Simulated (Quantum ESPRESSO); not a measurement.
# 1T-ZrS2, 2 layers, AA stacking: a series in biaxial strain, part 2 of 7

What law, if any, do the results for 1T-ZrS2, 2 layers, AA stacking follow against biaxial strain?

Quantum ESPRESSO 7.5; plane-wave DFT, PBE, GBRV ultrasoft pseudopotentials.

So far. Step 2 (Relaxing cell and ions of the reference):  The last row is no step: it is a fresh SCF in the final cell with a new plane-wave basis, +0 meV from the row before.

## (3) Relaxing the ions, -4 %

Level of this step: plane-wave DFT, PBE-D3(BJ), GBRV ultrasoft pseudopotentials (Quantum ESPRESSO).

The input, m0.relax.in:

```
&control
  prefix = 'm0.relax'
  outdir = './out'
  pseudo_dir = './pseudo'
  nstep = 40
  forc_conv_thr = 0.0003
  calculation = 'relax'
  tstress = .true.
/
&system
  ibrav = 0
  nat = 6
  ntyp = 2
  ecutwfc = 50
  ecutrho = 250
  vdw_corr = 'grimme-d3'
  dftd3_version = 4
  occupations = 'smearing'
  smearing = 'fd'
  degauss = 0.002
/
&electrons
  conv_thr = 1e-09
  mixing_beta = 0.4
  electron_maxstep = 120
  mixing_mode = 'plain'
/
&ions
/
ATOMIC_SPECIES
  S   32.0600  s_pbe_v1.4.uspp.F.UPF
  Zr  91.2240  zr_pbe_v1.uspp.F.UPF
CELL_PARAMETERS angstrom
  3.49769101824000 0.00000000000000 0.00000000000000
  -1.74884550912000 3.02908927680000 0.00000000000000
  0.00000000000000 0.00000000000000 24.50160826000000
ATOMIC_POSITIONS crystal
  S   0.666666666700 0.333333333300 0.322808680200
  Zr  0.000000000000 0.000000000000 0.382400058200
  S   0.333333333300 0.666666666700 0.441873952800
  S   0.666666666700 0.333333333300 0.558126047200
  Zr  0.000000000000 0.000000000000 0.617599941800
  S   0.333333333300 0.666666666700 0.677191319800
K_POINTS automatic
  12 12 1 0 0 0
```

Launch:

```console
OMP_NUM_THREADS=1 mpirun -n 4 pw.x -nk 4 -in m0.relax.in > m0.relax.out
```

The program printed:

```text
[banner, memory and clock lines left out]
Program PWSCF v.7.5 starts
[citation notice left out]

[...]
Message from routine setup:
[...]
bravais-lattice index     =            0
     lattice parameter (alat)  =       6.6097  a.u.
     unit-cell volume          =    1751.8008 (a.u.)^3
     number of atoms/cell      =            6
     number of atomic types    =            2
     number of electrons       =        48.00
     number of Kohn-Sham states=           29
     kinetic-energy cutoff     =      50.0000  Ry
     charge density cutoff     =     250.0000  Ry
     scf convergence threshold =      1.0E-09
     mixing beta               =       0.4000
     number of iterations used =            8  plain     mixing
     energy convergence thresh.=      1.0E-04
     force convergence thresh. =      3.0E-04
     Exchange-correlation= SLA  PW   PBE  PBE
                           (   1   4   3   4   0   0   0)
     nstep                     =           40

[...]
PseudoPot. # 1 for S  read from file:
     ./pseudo/s_pbe_v1.4.uspp.F.UPF
     Pseudo is Ultrasoft + core correction, Zval =  6.0
     Generated by new atomic code, or converted to UPF format
     Using radial grid of  907 points,  6 beta functions with:
                l(1) =   0
                l(2) =   0
                l(3) =   1
                l(4) =   1
                l(5) =   2
                l(6) =   2
     Q(r) pseudized with  8 coefficients,  rinner =    1.300   1.300   1.300
                                                       1.300   1.300

     PseudoPot. # 2 for Zr read from file:
     ./pseudo/zr_pbe_v1.uspp.F.UPF
     Pseudo is Ultrasoft + core correction, Zval = 12.0
     Generated by new atomic code, or converted to UPF format
     Using radial grid of  887 points,  6 beta functions with:
                l(1) =   0
                l(2) =   0
                l(3) =   1
                l(4) =   1
                l(5) =   2
                l(6) =   2
     Q(r) pseudized with  6 coefficients,  rinner =    1.200   1.200   1.200
                                                       1.200   1.200

     atomic species   valence    mass     pseudopotential
     S                 6.00    32.06000     S ( 1.00)
     Zr               12.00    91.22400     Zr( 1.00)

     12 Sym. Ops., with inversion, found

[...]
number of k points=    19  Fermi-Dirac smearing, width (Ry)=  0.0020
[...]
Dense  grid:   116837 G-vectors     FFT dimensions: (  36,  36, 240)

     Smooth grid:    83711 G-vectors     FFT dimensions: (  30,  30, 216)

     Check: negative core charge=   -0.000001

     Initial potential from superposition of free atoms

     starting charge      47.9956, renormalised to      48.0000

     negative rho (up, down):  1.223E-01 0.000E+00
     Starting wfcs are   42 randomized atomic wfcs

     per-process dynamical memory:   107.2 Mb

     Self-consistent Calculation

     iteration #  1     ecut=    50.00 Ry     beta= 0.40
     Davidson diagonalization with overlap
     ethr =  1.00E-02,  avg # of iterations =  2.0

     Threshold (ethr) on eigenvalues was too large:
     Diagonalizing with lowered threshold

     Davidson diagonalization with overlap
     ethr =  6.44E-04,  avg # of iterations =  1.5

     negative rho (up, down):  1.248E-01 0.000E+00

     total energy              =    -295.44407482 Ry
     estimated scf accuracy    <       0.32903613 Ry

     iteration #  2     ecut=    50.00 Ry     beta= 0.40
[...]
negative rho (up, down):  1.271E-01 0.000E+00

[...]
total energy              =    -295.47333011 Ry
     estimated scf accuracy    <       0.03901818 Ry

     iteration #  3     ecut=    50.00 Ry     beta= 0.40
[...]
negative rho (up, down):  1.278E-01 0.000E+00

[...]
total energy              =    -295.48400110 Ry
     estimated scf accuracy    <       0.01036847 Ry

     iteration #  4     ecut=    50.00 Ry     beta= 0.40
[...]
negative rho (up, down):  1.284E-01 0.000E+00

[...]
total energy              =    -295.48505676 Ry
     estimated scf accuracy    <       0.00356515 Ry

     iteration #  5     ecut=    50.00 Ry     beta= 0.40
[...]
negative rho (up, down):  1.290E-01 0.000E+00

[...]
total energy              =    -295.48538948 Ry
     estimated scf accuracy    <       0.00519463 Ry

     iteration #  6     ecut=    50.00 Ry     beta= 0.40
[...]
negative rho (up, down):  1.290E-01 0.000E+00

[...]
total energy              =    -295.48568335 Ry
     estimated scf accuracy    <       0.00081611 Ry

[...]
iteration # 11     ecut=    50.00 Ry     beta= 0.40
[...]
negative rho (up, down):  1.289E-01 0.000E+00

[...]
total energy              =    -295.48582985 Ry
     estimated scf accuracy    <       0.00000004 Ry

     iteration # 12     ecut=    50.00 Ry     beta= 0.40
[...]
negative rho (up, down):  1.289E-01 0.000E+00

[...]
total energy              =    -295.48582986 Ry
     estimated scf accuracy    <       0.00000002 Ry

     iteration # 13     ecut=    50.00 Ry     beta= 0.40
[...]
negative rho (up, down):  1.289E-01 0.000E+00

[...]
total energy              =    -295.48582987 Ry
     estimated scf accuracy    <          1.5E-09 Ry

     iteration # 14     ecut=    50.00 Ry     beta= 0.40
[...]
negative rho (up, down):  1.289E-01 0.000E+00

[...]
End of self-consistent calculation

          k = 0.0000 0.0000 0.0000 ( 10515 PWs)   bands (ev):

   -47.8506 -47.8506 -26.0193 -26.0187 -25.7752 -25.7752 -25.7752 -25.7752
   -12.3094 -12.1109 -11.0137 -10.7431  -3.9449  -3.2595  -2.0692  -2.0692
    -2.0441  -2.0441  -0.9270   0.1322   0.7264   0.7264   0.8160   0.8160
     2.4206   2.4206   2.4440   2.4440   3.0915

          k = 0.0000 0.0962 0.0000 ( 10503 PWs)   bands (ev):

   -47.8481 -47.8481 -26.0123 -26.0117 -25.8059 -25.8058 -25.7816 -25.7816
   -12.2206 -12.0223 -11.0180 -10.7603  -3.8420  -3.1694  -2.3450  -2.2108
    -2.0238  -1.9928  -0.5986   0.1191   0.2546   0.3197   0.4712   0.5740
[...]
atom    5 type  2   force =     0.00000000   -0.00000000   -0.00039350
     atom    6 type  1   force =     0.00000000    0.00000000    0.03470086

     Total force =     0.069624     Total SCF correction =     0.000058

     Computing stress (Cartesian axis) and pressure

     negative rho (up, down):  1.289E-01 0.000E+00
          total   stress  (Ry/bohr**3)                   (kbar)     P=       46.45
   0.00036627  -0.00000000   0.00000000           53.88       -0.00        0.00
   0.00000000   0.00036627   0.00000000            0.00       53.88        0.00
   0.00000000  -0.00000000   0.00021478            0.00       -0.00       31.60

     BFGS Geometry Optimization
     Energy error            =      4.8E-03 Ry
     Gradient error          =      3.5E-02 Ry/Bohr

     number of scf cycles    =   1
     number of bfgs steps    =   0

     energy             new  =    -295.4858298650 Ry

     new trust radius        =       0.0349201312 bohr
     new conv_thr            =       0.0000000010 Ry

ATOMIC_POSITIONS (crystal)
S                0.6666666667        0.3333333333        0.3220592231
Zr               0.0000000000        0.0000000000        0.3824085568
S                0.3333333333        0.6666666667        0.4426281456
S                0.6666666667        0.3333333333        0.5573718544
Zr              -0.0000000000       -0.0000000000        0.6175914432
S                0.3333333333        0.6666666667        0.6779407769

[...]
NEW-OLD atomic charge density approx. for the potential

     Check: negative core charge=   -0.000001

     negative rho (up, down):  1.289E-01 0.000E+00

     per-process dynamical memory:   121.2 Mb

[...]
!    total energy              =    -295.48997409 Ry
[...]
Total force =     0.049475     Total SCF correction =     0.000090
[...]
number of bfgs steps    =   1
[...]
energy             new  =    -295.4899740918 Ry
[...]
new trust radius        =       0.0384121444 bohr
[...]
!    total energy              =    -295.49292607 Ry
[...]
Total force =     0.027753     Total SCF correction =     0.000056
[...]
number of bfgs steps    =   2
[...]
energy             new  =    -295.4929260716 Ry
[...]
new trust radius        =       0.0496224113 bohr
[...]
!    total energy              =    -295.49430817 Ry
[...]
Total force =     0.001622     Total SCF correction =     0.000069
[...]
number of bfgs steps    =   3
[...]
energy             new  =    -295.4943081689 Ry
[...]
new trust radius        =       0.0018376321 bohr
[...]
!    total energy              =    -295.49431123 Ry
[...]
Total force =     0.001468     Total SCF correction =     0.000010
[...]
number of bfgs steps    =   4
[...]
energy             new  =    -295.4943112257 Ry
[...]
new trust radius        =       0.0020213953 bohr
[...]
!    total energy              =    -295.49431502 Ry
[...]
Total force =     0.001524     Total SCF correction =     0.000003
[...]
number of bfgs steps    =   5
[...]
energy             new  =    -295.4943150219 Ry
[...]
new trust radius        =       0.0030320929 bohr
[...]
!    total energy              =    -295.49432141 Ry
[...]
Total force =     0.001688     Total SCF correction =     0.000014
[...]
number of bfgs steps    =   6
[...]
energy             new  =    -295.4943214099 Ry
[...]
new trust radius        =       0.0045481393 bohr
[...]
!    total energy              =    -295.49433144 Ry
[...]
Total force =     0.001925     Total SCF correction =     0.000005
[...]
number of bfgs steps    =   7
[...]
energy             new  =    -295.4943314379 Ry
[...]
new trust radius        =       0.0068222090 bohr
[...]
iteration # 10     ecut=    50.00 Ry     beta= 0.40
[...]
negative rho (up, down):  1.297E-01 0.000E+00

[...]
End of self-consistent calculation

          k = 0.0000 0.0000 0.0000 ( 10515 PWs)   bands (ev):

   -47.9590 -47.9589 -26.0807 -26.0801 -25.8582 -25.8582 -25.8582 -25.8582
   -12.2081 -11.9451 -11.0573 -10.7407  -3.9110  -3.1519  -1.7500  -1.7500
    -1.7150  -1.7150  -0.9994   0.1545   0.7870   0.7870   0.9016   0.9016
     2.4714   2.4714   2.4973   2.4973   2.8190

          k = 0.0000 0.0962 0.0000 ( 10503 PWs)   bands (ev):

   -47.9566 -47.9566 -26.0743 -26.0736 -25.8869 -25.8869 -25.8643 -25.8643
   -12.1247 -11.8618 -11.0513 -10.7495  -3.8083  -3.0619  -2.0907  -1.9101
    -1.7122  -1.6692  -0.6254   0.1424   0.3362   0.3703   0.5446   0.6738
     2.5063   2.5155   2.7497   2.7747   2.9619

[...]
the Fermi energy is     1.1173 ev

!    total energy              =    -295.49434637 Ry
     estimated scf accuracy    <          3.1E-12 Ry
     smearing contrib. (-TS)   =      -0.00000038 Ry
     internal energy E=F+TS    =    -295.49434599 Ry

     The total energy is F=E-TS. E is the sum of the following terms:
     one-electron contribution =   -1913.58896653 Ry
     hartree contribution      =     962.30828081 Ry
     xc contribution           =     -69.57795479 Ry
     ewald contribution        =     725.50286176 Ry
     DFT-D3 Dispersion         =      -0.13856724 Ry

     convergence has been achieved in  10 iterations

     negative rho (up, down):  1.297E-01 0.000E+00

     Forces acting on atoms (cartesian axes, Ry/au):

     atom    1 type  1   force =     0.00000000    0.00000000    0.00031753
     atom    2 type  2   force =     0.00000000   -0.00000000   -0.00032214
     atom    3 type  1   force =     0.00000000    0.00000000   -0.00149247
     atom    4 type  1   force =     0.00000000    0.00000000    0.00149247
     atom    5 type  2   force =     0.00000000   -0.00000000    0.00032214
     atom    6 type  1   force =    -0.00000000   -0.00000000   -0.00031753

     Total force =     0.002205     Total SCF correction =     0.000005

     Computing stress (Cartesian axis) and pressure

     negative rho (up, down):  1.297E-01 0.000E+00
          total   stress  (Ry/bohr**3)                   (kbar)     P=       23.71
   0.00024027   0.00000000   0.00000000           35.34        0.00        0.00
   0.00000000   0.00024027   0.00000000            0.00       35.34        0.00
  -0.00000000   0.00000000   0.00000306           -0.00        0.00        0.45

     Energy error            =      1.5E-05 Ry
     Gradient error          =      1.5E-03 Ry/Bohr

     number of scf cycles    =   9
     number of bfgs steps    =   8

     energy             old  =    -295.4943314379 Ry
     energy             new  =    -295.4943463734 Ry

     CASE: energy            _new < energy            _old

     new trust radius        =       0.0102333135 bohr
     new conv_thr            =            1.0E-11 Ry

ATOMIC_POSITIONS (crystal)
S                0.6666666667        0.3333333333        0.3195424630
Zr               0.0000000000        0.0000000000        0.3819011715
S                0.3333333333        0.6666666667        0.4441407561
S                0.6666666667        0.3333333333        0.5558592439
Zr              -0.0000000000       -0.0000000000        0.6180988285
S                0.3333333333        0.6666666667        0.6804575370

     XML data fil
```

The job ended after 11 min (4 MPI ranks of Arm Neoverse V1, shared host; peak memory 0.99 GiB).

Step by step:

```csv
step,energy less that of the first step (eV),largest force (eV/Å)
1,0.0000,0.8978
2,-0.0564,0.6384
3,-0.0965,0.3643
4,-0.1154,0.0231
5,-0.1154,0.0159
6,-0.1154,0.0214
7,-0.1155,0.0274
8,-0.1157,0.0331
9,-0.1159,0.0384
10,-0.1162,0.0422
11,-0.1165,0.0424
12,-0.1169,0.0340
13,-0.1170,0.0204
14,-0.1170,0.0083
15,-0.1170,0.0010
```

The atoms that moved most (Å):

```csv
atom,dx,dy,dz,length
S1,0.000,0.000,-0.106,0.106
S6,0.000,0.000,0.106,0.106
Zr2,0.000,0.000,-0.039,0.039
Zr5,0.000,0.000,0.039,0.039
S3,0.000,0.000,0.028,0.028
S4,0.000,0.000,-0.028,0.028
```

The relaxed structure:

```xyz
6
Lattice="3.4977 0.0000 0.0000 -1.7488 3.0291 0.0000 0.0000 0.0000 24.5016" Properties=species:S:1:pos:R:3
S     1.7488    1.0097    7.8037
Zr    0.0000    0.0000    9.3307
S     0.0000    2.0194   10.8544
S     1.7488    1.0097   13.6472
Zr    0.0000    0.0000   15.1709
S     0.0000    2.0194   16.6979
```

The relaxation lowers the energy by 20 meV an atom.

Read from the output:

```
free energy  : -4020.4066 eV
Fermi energy : 1.117 eV
```

[end of part 2 of 7]

[Logs are printed without paths, hosts, clocks, repeated set-up lines and the standing remarks that a program may print on its own settings, such as how far it seeks lower states.]

[Hosts, paths, dates, database ids (printed as entryN), source tags and the programs' standing remarks are cut or masked in the printed files.]

[Maps of the electrostatic potential energy from the unnamed code leave out the sawtooth potential of an applied field or a dipole correction, so their vacuum need not be flat; planar profiles and work functions include it.]
